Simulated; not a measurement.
# Decaying states in the gap of Na2La2SeSO2

A new crystal, Na2La2SeSO2: structure, gap and complex bands. It is built by putting Na for Cu in the La2Cu2SeSO2 structure of space group P4mm, with the volume rescaled by atomic radii. The parent structure comes from the Materials Project.

Main program and level: unnamed code; LDA DFT, plane waves, PAW files, in the first sound run; inputs show where later runs differ.

The structure was built from a prototype and need not be the compound's stable phase.

## (1) The starting structure

Symmetry: P4mm, No. 99, tetragonal system. The conventional cell has a = 4.193 Å, b = 4.193 Å, c = 9.052 Å, α = 90.00°, β = 90.00°, γ = 90.00°. Nearest to La lie 4 O at 2.47 Å and 4 Se at 3.43 Å. Nearest to La lie 4 O at 2.47 Å. Na has 2 S at 2.51 Å and 2 Se at 2.64 Å nearest. Nearest to Se lie 4 Na at 2.64 Å and 4 La at 3.43 Å. Nearest to S lie 4 Na at 2.51 Å. O has 4 La at 2.47 Å nearest. It derives from La2Cu2SeSO2. Na for Cu in the La2Cu2SeSO2 structure of space group P4mm. Farther neighbours and most contacts between anions are not listed.

## (2) Relaxing the new crystal

The substituted atoms don't fit the parent's cell, so cell and atoms relax together. A small smearing keeps the run stable in case the gap closes on the way.

input.yaml reads:

```yaml
crystal:
  lattice:
    - [4.1927502496, 0.0, 0.0]
    - [0.0, 4.1927502496, 0.0]
    - [0.0, 0.0, 9.0516468359]
  atoms:
    - { symbol: La, position: [0.5, 0.5, 0.858847] }
    - { symbol: La, position: [0.0, 0.0, 0.145897] }
    - { symbol: Na, position: [0.0, 0.5, 0.491626] }
    - { symbol: Na, position: [0.5, 0.0, 0.491626] }
    - { symbol: Se, position: [0.0, 0.0, 0.668151] }
    - { symbol: S, position: [0.5, 0.5, 0.338667] }
    - { symbol: O, position: [0.0, 0.5, 0.002592] }
    - { symbol: O, position: [0.5, 0.0, 0.002592] }
kpoints:
  mp_grid: { grid: [6, 6, 4] }
scf:
  occupations: { method: gaussian, width: 0.03 }
hamiltonian:
  xc: lda
output:
  forces: true
  stress: true
relax:
  f_tol: 0.02
  max_steps: 60
  cell: {}
```

Launch:

```console
$ dft run input.yaml --threads 2 --pin off --max-ram 4096MiB --backend cpu --events-out ev --progress --plain --runs-dir out
```

Numbers of over 12 decimals in the logs are rounded to 6 here.

The log of the run:

```text
Engine: dft, x86_64-unknown-linux-gnu
Pseudopotentials: kind: paw
Pseudopotential: La, paw, valence charge 11, recommended cutoff 420 eV (normal), La.paw
Pseudopotential: Na, paw, valence charge 9, recommended cutoff 420 eV (normal), Na.paw
Pseudopotential: Se, paw, valence charge 16, recommended cutoff 420 eV (normal), Se.paw
Pseudopotential: S, paw, valence charge 6, recommended cutoff 420 eV (normal), S.paw
Pseudopotential: O, paw, valence charge 6, recommended cutoff 420 eV (normal), O.paw
Functional definition: SPW92
  exchange = slater_x
  correlation = pw_c
Crystal: 8 atoms, lattice volume = 159.120 Å³
Basis set: ecut = 420 eV, 3067 PW (Γ)
Bands: 45, of which v1, the nominal top of the filled ones, is band 37 counted from 1 (36 counted from 0)
Symmetry: 8 space group operations
Space group: P4mm (ITA 99), of the structure as read, at distance tolerance 5.4e-5 Å
k-points: 30 of 144 (time reversal used)
Non-local potential: La, projectors of the file, l = 0: 3, l = 1: 2, l = 2: 2, l = 3: 3
Non-local potential: Na, projectors of the file, l = 0: 3, l = 1: 2, l = 2: 1
Non-local potential: Se, projectors of the file, l = 0: 2, l = 1: 2, l = 2: 3, l = 3: 1
Non-local potential: S, projectors of the file, l = 0: 2, l = 1: 2, l = 2: 2
Non-local potential: O, projectors of the file, l = 0: 2, l = 1: 2, l = 2: 1
PAW form: soft (Blöchl's): semilocal exchange-correlation on the pseudo side does not see the compensation charge
PAW frozen core: La, regenerated for the run's functional, and the local potential with it (the file was generated under x = pbe(κ = 0.804, μ = 0.219515), c = pbe(β = 0.066725))
PAW frozen core: Na, regenerated for the run's functional, and the local potential with it (the file was generated under x = pbe(κ = 0.804, μ = 0.219515), c = pbe(β = 0.066725))
PAW frozen core: Se, regenerated for the run's functional, and the local potential with it (the file was generated under x = pbe(κ = 0.804, μ = 0.219515), c = pbe(β = 0.066725))
PAW frozen core: S, regenerated for the run's functional, and the local potential with it (the file was generated under x = pbe(κ = 0.804, μ = 0.219515), c = pbe(β = 0.066725))
PAW frozen core: O, regenerated for the run's functional, and the local potential with it (the file was generated under x = pbe(κ = 0.804, μ = 0.219515), c = pbe(β = 0.066725))
PAW one-centre angular grid: La, 590 points (default); XC on 64 Gauss nodes
PAW one-centre angular grid: Na, 110 points (default); XC on 64 Gauss nodes
PAW one-centre angular grid: Se, 590 points (default); XC on 64 Gauss nodes
PAW one-centre angular grid: S, 110 points (default); XC on 64 Gauss nodes
PAW one-centre angular grid: O, 110 points (default); XC on 64 Gauss nodes
Initial density: superposition of atomic densities (neutral atoms: chi_scale 0, normalization atom), corrected by the library's trained network
Initial wavefunctions: pseudopotential atomic-orbital guess
Functional: x = slater, c = lda
SCF iter   1: F=—  HF=-22461.636813 eV  |F-HF|=—  |Δ(HF+E_count)|=         —  Δρ=1.02e-2  dr2=1.91e-1  ethr=1.77e-3  ⟨swp⟩=6.8  Hψ=5038  notcnv=0
preconditioner: auto → Resta (q_TF=auto, 2.401 Å⁻¹)  ε∞=3.6  [insulator: Δε(μ)=2.712 eV  Ē_g=13.685 eV  σ=0.030 eV  W_gap=1.00  n_scr=38 (ndim 8)  ℏωp=22.0 eV  f_vac=0.000  D(μ)=0.00/eV (n_scr^D=0)  ε∞_Penn≈3.6]
SCF iter   2: F=—  HF=-22461.590946 eV  |F-HF|=—  |Δ(HF+E_count)|=   4.59e-2  Δρ=4.10e-3  dr2=3.35e-2  ethr=2.59e-4  ⟨swp⟩=4.2  Hψ=3020  notcnv=0  defer=86
SCF iter   3: F=—  HF=-22461.585279 eV  |F-HF|=—  |Δ(HF+E_count)|=   5.67e-3  Δρ=2.55e-3  dr2=9.20e-3  ethr=4.53e-5  ⟨swp⟩=3.1  Hψ=2065  notcnv=0  defer=86
SCF iter   4: F=—  HF=-22461.583266 eV  |F-HF|=—  |Δ(HF+E_count)|=   2.01e-3  Δρ=7.81e-4  dr2=1.08e-3  ethr=1.24e-5  ⟨swp⟩=2.5  Hψ=2137  notcnv=0  defer=86
SCF iter   5: F=—  HF=-22461.583019 eV  |F-HF|=—  |Δ(HF+E_count)|=   2.47e-4  Δρ=1.29e-4  dr2=2.25e-5  ethr=1.46e-6  ⟨swp⟩=2.0  Hψ=1928  notcnv=0  defer=86
SCF iter   6: F=—  HF=-22461.583023 eV  |F-HF|=—  |Δ(HF+E_count)|=   3.48e-6  Δρ=4.07e-5  dr2=2.43e-6  ethr=3.04e-8  ⟨swp⟩=2.0  Hψ=2407  notcnv=0  defer=86
SCF iter   7: F=—  HF=-22461.583023 eV  |F-HF|=—  |Δ(HF+E_count)|=   2.65e-7  Δρ=1.09e-5  dr2=1.83e-7  ethr=3.28e-9  ⟨swp⟩=2.0  Hψ=2330  notcnv=0  defer=86
SCF iter   8: F=-22461.583023 eV  HF=-22461.583023 eV  |F-HF|=5.86e-10  |Δ(HF+E_count)|=   2.14e-8  Δρ=2.60e-6  dr2=1.37e-8  ethr=1.35e-10  ⟨swp⟩=4.5  Hψ=4830  notcnv=0
SCF 1 converged in 8 iterations: F = -22461.583023 eV  dr2 = 1.37e-8
  greatest PAW one-centre occupation: 1.000 electrons in one spin orbital (limit 2), on the Se atom at site 4 (counted from 0), in its partial waves of l = 2
relax step   1: F+E_penalty+E_count = -22461.58302267 eV  Δ(F+E_penalty+E_count) = +0.000e0 eV  max|allowed force component| = 2.477e0 eV/Å  Δτ_max = 0.0000 Å  P = -4.530 GPa  Ω = 159.120 Å³  (8 SCF iters, dr2 threshold 1.00e-7 eV, accepted)
Crystal: 8 atoms, lattice volume = 153.188 Å³
Basis set: ecut = 420 eV, 3023 PW (Γ)
Initial density: handed on by an earlier stage of this run
Initial wavefunctions: those handed on with the density
iter 1 solved again at ethr=4.44e-4 eV; its pass at ethr=3.10e-3 eV (dr2=3.29e-1 eV) is discarded
SCF iter   1: F=—  HF=-22462.406214 eV  |F-HF|=—  |Δ(HF+E_count)|=         —  Δρ=1.54e-2  dr2=3.32e-1  ethr=4.44e-4  ⟨swp⟩=1.0  Hψ=8828  notcnv=0
preconditioner: auto → Resta (q_TF=auto, 2.417 Å⁻¹)  ε∞=3.5  [insulator: Δε(μ)=2.839 eV  Ē_g=14.310 eV  σ=0.030 eV  W_gap=1.00  n_scr=38 (ndim 8)  ℏωp=22.5 eV  f_vac=0.009  D(μ)=0.00/eV (n_scr^D=0)  ε∞_Penn≈3.5]
SCF iter   2: F=—  HF=-22462.333085 eV  |F-HF|=—  |Δ(HF+E_count)|=   7.31e-2  Δρ=6.68e-3  dr2=5.20e-2  ethr=4.44e-4  ⟨swp⟩=4.7  Hψ=2644  notcnv=0  defer=1
SCF iter   3: F=—  HF=-22462.321168 eV  |F-HF|=—  |Δ(HF+E_count)|=   1.19e-2  Δρ=3.29e-3  dr2=1.21e-2  ethr=7.02e-5  ⟨swp⟩=3.9  Hψ=2603  notcnv=0  defer=93
SCF iter   4: F=—  HF=-22462.318981 eV  |F-HF|=—  |Δ(HF+E_count)|=   2.19e-3  Δρ=7.18e-4  dr2=5.43e-4  ethr=1.63e-5  ⟨swp⟩=3.3  Hψ=2139  notcnv=0  defer=93
SCF iter   5: F=—  HF=-22462.319033 eV  |F-HF|=—  |Δ(HF+E_count)|=   5.21e-5  Δρ=1.25e-4  dr2=3.51e-5  ethr=7.34e-7  ⟨swp⟩=2.0  Hψ=2312  notcnv=0  defer=93
SCF iter   6: F=—  HF=-22462.319028 eV  |F-HF|=—  |Δ(HF+E_count)|=   5.65e-6  Δρ=4.28e-5  dr2=3.27e-6  ethr=4.75e-8  ⟨swp⟩=2.0  Hψ=2307  notcnv=0  defer=93
SCF iter   7: F=-22462.319028 eV  HF=-22462.319028 eV  |F-HF|=2.46e-7  |Δ(HF+E_count)|=   1.93e-7  Δρ=1.52e-5  dr2=5.08e-7  ethr=1.08e-9  ⟨swp⟩=4.9  Hψ=5628  notcnv=0
SCF 2 converged in 7 iterations: F = -22462.319028 eV  dr2 = 5.08e-7
[...]
SCF iter   3: F=—  HF=-22462.497532 eV  |F-HF|=—  |Δ(HF+E_count)|=   1.06e-2  Δρ=2.57e-3  dr2=1.13e-2  ethr=4.91e-5  ⟨swp⟩=3.5  Hψ=2878  notcnv=0  defer=4
SCF iter   4: F=—  HF=-22462.495085 eV  |F-HF|=—  |Δ(HF+E_count)|=   2.45e-3  Δρ=6.37e-4  dr2=9.59e-4  ethr=1.53e-5  ⟨swp⟩=2.9  Hψ=2180  notcnv=0  defer=34
SCF iter   5: F=—  HF=-22462.494979 eV  |F-HF|=—  |Δ(HF+E_count)|=   1.06e-4  Δρ=1.44e-4  dr2=4.38e-5  ethr=1.30e-6  ⟨swp⟩=2.2  Hψ=1933  notcnv=0  defer=36
SCF iter   6: F=—  HF=-22462.494962 eV  |F-HF|=—  |Δ(HF+E_count)|=   1.75e-5  Δρ=5.57e-5  dr2=5.65e-6  ethr=5.92e-8  ⟨swp⟩=2.0  Hψ=2325  notcnv=0  defer=36
SCF iter   7: F=-22462.494961 eV  HF=-22462.494961 eV  |F-HF|=3.69e-8  |Δ(HF+E_count)|=   8.67e-7  Δρ=1.86e-5  dr2=6.12e-7  ethr=1.08e-9  ⟨swp⟩=5.0  Hψ=5799  notcnv=0
SCF 3 converged in 7 iterations: F = -22462.494961 eV  dr2 = 6.12e-7
relax step   3: F+E_penalty+E_count = -22462.49496113 eV  Δ(F+E_penalty+E_count) = -1.759e-1 eV  max|allowed force component| = 5.161e-1 eV/Å  Δτ_max = 0.1953 Å  P = +2.359 GPa  Ω = 147.713 Å³  energy of the carried Pulay correction = +1.564e-2 eV  (7 SCF iters, dr2 threshold 8.00e-7 eV, accepted)
[... from here on, the SCF cycles and remarks between the steps are left out ...]
relax step   4: F+E_penalty+E_count = -22462.60317583 eV  Δ(F+E_penalty+E_count) = -1.082e-1 eV  max|allowed force component| = 1.699e-1 eV/Å  Δτ_max = 0.0484 Å  P = +0.328 GPa  Ω = 153.712 Å³  energy of the carried Pulay correction = +7.270e-3 eV  (6 SCF iters, dr2 threshold 8.00e-7 eV, accepted)
relax step   5: F+E_penalty+E_count = -22462.60454798 eV  Δ(F+E_penalty+E_count) = -1.372e-3 eV  max|allowed force component| = 1.527e-1 eV/Å  Δτ_max = 0.0025 Å  P = +0.383 GPa  Ω = 153.668 Å³  energy of the carried Pulay correction = +7.331e-3 eV  (4 SCF iters, dr2 threshold 8.00e-7 eV, accepted)
relax step   6: F+E_penalty+E_count = -22462.58160110 eV  Δ(F+E_penalty+E_count) = +2.295e-2 eV  max|allowed force component| = 2.071e-1 eV/Å  Δτ_max = 0.0713 Å  P = +0.081 GPa  Ω = 154.540 Å³  energy of the carried Pulay correction = +6.141e-3 eV  (7 SCF iters, dr2 threshold 8.00e-7 eV, rejected (line search))
relax step   7: F+E_penalty+E_count = -22462.61036439 eV  Δ(F+E_penalty+E_count) = -5.816e-3 eV  max|allowed force component| = 3.090e-2 eV/Å  Δτ_max = 0.0268 Å  P = +0.028 GPa  Ω = 154.487 Å³  energy of the carried Pulay correction = +6.214e-3 eV  (10 SCF iters, accepted)
relax step   8: F+E_penalty+E_count = -22462.61035242 eV  Δ(F+E_penalty+E_count) = +1.196e-5 eV  max|allowed force component| = 1.379e-2 eV/Å  Δτ_max = 0.0038 Å  P = +0.003 GPa  Ω = 154.569 Å³  energy of the carried Pulay correction = +6.102e-3 eV  (5 SCF iters, dr2 threshold 5.97e-8 eV, accepted)
relax step   9: F+E_penalty+E_count = -22462.60810530 eV  Δ(F+E_penalty+E_count) = +2.247e-3 eV  max|allowed force component| = 1.313e-2 eV/Å  Δτ_max = 0.0000 Å  P = -0.030 GPa  Ω = 154.569 Å³  stress off target by 8.08e-2 GPa  SCF on the basis re-selected at this cell (its energy is not comparable with the rows above)  (6 SCF iters)
relax step  10: F+E_penalty+E_count = -22462.60832783 eV  Δ(F+E_penalty+E_count) = -2.225e-4 eV  max|allowed force component| = 1.378e-2 eV/Å  Δτ_max = 0.0023 Å  P = +0.028 GPa  Ω = 154.463 Å³  energy of the carried Pulay correction = +1.336e-4 eV  (6 SCF iters, dr2 threshold 1.63e-8 eV, accepted)
iter 1 solved again at ethr=1.05e-6 eV; its pass at ethr=3.10e-3 eV (dr2=7.76e-4 eV) is discarded
SCF iter   1: F=—  HF=-22462.608214 eV  |F-HF|=—  |Δ(HF+E_count)|=         —  Δρ=5.76e-5  dr2=1.16e-7  ethr=1.05e-6  ⟨swp⟩=3.1  Hψ=8753  notcnv=0
eigensolver tolerance schedule: the retry pair's looser diagonalisation over-reported the residual by 6712.06 of it (diagonalisation noise at an unbounded share of the residual, at the tolerance the schedule requests for it); recorded, not acted on — ethr = c·dr2/N_el stays at c = 1.0e-1
preconditioner: auto → Resta (q_TF=auto, 2.413 Å⁻¹)  ε∞=4.1  [insulator: Δε(μ)=2.813 eV  Ē_g=11.260 eV  σ=0.030 eV  W_gap=1.00  n_scr=38 (ndim 8)  ℏωp=19.8 eV  f_vac=0.013  D(μ)=0.00/eV (n_scr^D=0)  ε∞_Penn≈4.1]
SCF iter   2: F=—  HF=-22462.608215 eV  |F-HF|=—  |Δ(HF+E_count)|=   1.94e-6  Δρ=2.91e-5  dr2=3.03e-8  ethr=1.56e-10  ⟨swp⟩=3.0  Hψ=3000  notcnv=0
SCF iter   3: F=—  HF=-22462.608217 eV  |F-HF|=—  |Δ(HF+E_count)|=   1.34e-6  Δρ=2.80e-6  dr2=8.61e-9  ethr=4.10e-11  ⟨swp⟩=2.0  Hψ=1770  notcnv=0
SCF iter   4: F=-22462.608217 eV  HF=-22462.608217 eV  |F-HF|=2.55e-11  |Δ(HF+E_count)|=  1.53e-10  Δρ=2.21e-7  dr2=7.00e-11  ethr=1.00e-12  ⟨swp⟩=4.0  Hψ=6141  notcnv=0
SCF 11 converged in 4 iterations: F = -22462.608217 eV  dr2 = 7.00e-11
relax step  11: F+E_penalty+E_count = -22462.60821680 eV  Δ(F+E_penalty+E_count) = +1.110e-4 eV  max|allowed force component| = 1.380e-2 eV/Å  Δτ_max = 0.0000 Å  P = +0.027 GPa  Ω = 154.463 Å³  stress off target by 3.52e-2 GPa  SCF on the basis re-selected at this cell (its energy is not comparable with the rows above)  (4 SCF iters)
basis re-selected at this cell: Δ(F+E_penalty+E_count) = +1.110e-4 eV, ΔP = -0.001 GPa vs the last step (what re-selecting the basis moved, of the pressure what is left beyond the Pulay correction that the steps carried, after the strain that the cell walked since its last selection, with what the two solves' SCF thresholds leave and, on support functions, any second-order correction that the steps lacked; it is no m [...]
SCF converged after 4 iterations
Free energy (F): -22462.608217 eV
Harris-Foulkes:  -22462.608217 eV  (|F-HF|=2.55e-11)
Internal energy: -22462.608217 eV  (E = F + TS)
E sigma→0 (E₀):  -22462.608217 eV
Fermi energy:    9.155286 eV
--- Per-component energies (eV) ---
  E_band       = -803.911373
  E_kinetic    = 1208.525876
  E_local      = -6701.895356  (includes V_loc(G=0)·N_el)
  E_nonlocal   = -26.283934
  E_hartree    = 2785.380002
  E_xc         = -703.464749
  E_vxc        = -774.125423  (∫ρ·V_xc dr)
  E_paw        = -13668.106734  (= ΣΔE_a)
  E_vpaw       = -80.896937  (= ΣTr[D̂ρ^β])
  E_aug_tail   = 0.004335  (compensation charges beyond the density's cutoff)
  E_ewald      = -5360.259272
  E_core_change = 3.491616  (= ΣΔE_core)
  E_smearing   = -0.000000  (= −TS)
  E_closure    = -0.000000  (closes the sum)
  Σ components = -22462.608217   (vs F -22462.608217, Δ=0.00e0)
--- Forces (eV/Å), atoms counted from 1 ---
  atom   1  La     0.00000000    -0.00000000     0.00917139
  atom   2  La     0.00000000    -0.00000000     0.00490071
  atom   3  Na     0.00000000     0.00000000    -0.00872259
  atom   4  Na    -0.00000000    -0.00000000    -0.00872259
  atom   5  Se     0.00000000    -0.00000000     0.01380540
  atom   6  S     -0.00000000     0.00000000    -0.00399540
  atom   7  O      0.00000000     0.00000000    -0.00318060
  atom   8  O     -0.00000000    -0.00000000    -0.00318060
  max |Σ_I F_I| component: 7.57e-5 eV/Å
--- Stress (GPa, compression-positive) ---
        0.023501       0.000000       0.000000
        0.000000       0.023501       0.000000
        0.000000       0.000000       0.035233
  P = ⅓ Tr σ = 0.0274 GPa (0.274 kbar)
--- Relaxed structure (9 steps of the walk, 8 accepted, 2 SCFs on fresh bases) ---
  F+E_penalty+E_count = -22462.60821680 eV   max|allowed force component| = 1.380e-2 eV/Å   (the final SCF, on the basis selected at the relaxed cell)
  cell:  # Å, volume = 154.4628 Å³
    - [4.065565, 0, 1.5815673648477752e-17]
    - [0, 4.065565, 0]
    - [3.4144149738355684e-17, 0, 9.345062]
  atoms:
    - { symbol: La, position: [0.5, 0.5, 0.876847] }
    - { symbol: La, position: [-6.810956801984135e-18, 0, 0.129659] }
    - { symbol: Na, position: [5.406439349191164e-19, 0.5, 0.492915] }
    - { symbol: Na, position: [0.5, 0, 0.492915] }
    - { symbol: Se, position: [1.1859342639319056e-17, 0, 0.696425] }
    - { symbol: S, position: [0.5, 0.5, 0.303943] }
    - { symbol: O, position: [4.427251505937586e-19, 0.5, 0.0036475] }
    - { symbol: O, position: [0.5, 0, 0.0036475] }
```

Elapsed: 29 s, on 2 threads of AMD EPYC 9R45, shared host; peak memory 0.58 GiB.

Step by step:

```
step  energy less that of the first step (eV)  largest force component (eV/Å)  pressure (GPa)  volume (Å³)
   1                                   0.0000                          2.4774           -4.53       159.12
   2                                  -0.7360                          1.3782            2.02       153.19
   3                                  -0.9119                          0.5161            2.36       147.71
   4                                  -1.0202                          0.1699            0.33       153.71
   5                                  -1.0215                          0.1527            0.38       153.67
   6                                  -0.9986                          0.2071            0.08       154.54
   7                                  -1.0273                          0.0309            0.03       154.49
   8                                  -1.0273                          0.0138            0.00       154.57
  9*                                  -1.0251                          0.0131           -0.03       154.57
  10                                  -1.0253                          0.0138            0.03       154.46
 11*                                  -1.0252                          0.0138            0.03       154.46
```

Relaxation steps marked * repeat the geometry before them on a plane-wave basis chosen anew for their cell, so energy and pressure can jump there. Relaxation step 6 was tried and not accepted.

Forces are held to the 8 operations that the run works with; a distortion that breaks them can't arise in this run.

```
conventional cell, symmetrised  before  after  change
                         a (Å)   4.193  4.066  -3.0 %
                         b (Å)   4.193  4.066  -3.0 %
                         c (Å)   9.052  9.345  +3.2 %
              volume (Å³/atom)   19.89  19.31  -2.9 %
```

The atoms that moved most (Å, as changes of fractional coordinates times the final cell):

```
atom     dx     dy      dz  length
  S6  0.000  0.000  -0.325   0.325
 Se5  0.000  0.000   0.264   0.264
 La1  0.000  0.000   0.168   0.168
 La2  0.000  0.000  -0.152   0.152
 Na4  0.000  0.000   0.012   0.012
 Na3  0.000  0.000   0.012   0.012
  O7  0.000  0.000   0.010   0.010
  O8  0.000  0.000   0.010   0.010
```

Numbers from this step:

* free energy: -22462.6082 eV
* Fermi energy: 9.155 eV
* pressure: 0.02741 GPa

The largest force component on a free atom ends at 0.014 eV/Å.

[end of part 1 of 3]

[Logs are printed without paths, hosts, clocks, repeated set-up lines and the standing remarks that a program may print on its own settings, such as how far it seeks lower states.]

[Hosts, paths, dates, database ids (printed as entryN), source tags and the programs' standing remarks are cut or masked in the printed files.]

[New means built here by substitution; the compound itself may be known and measured.]
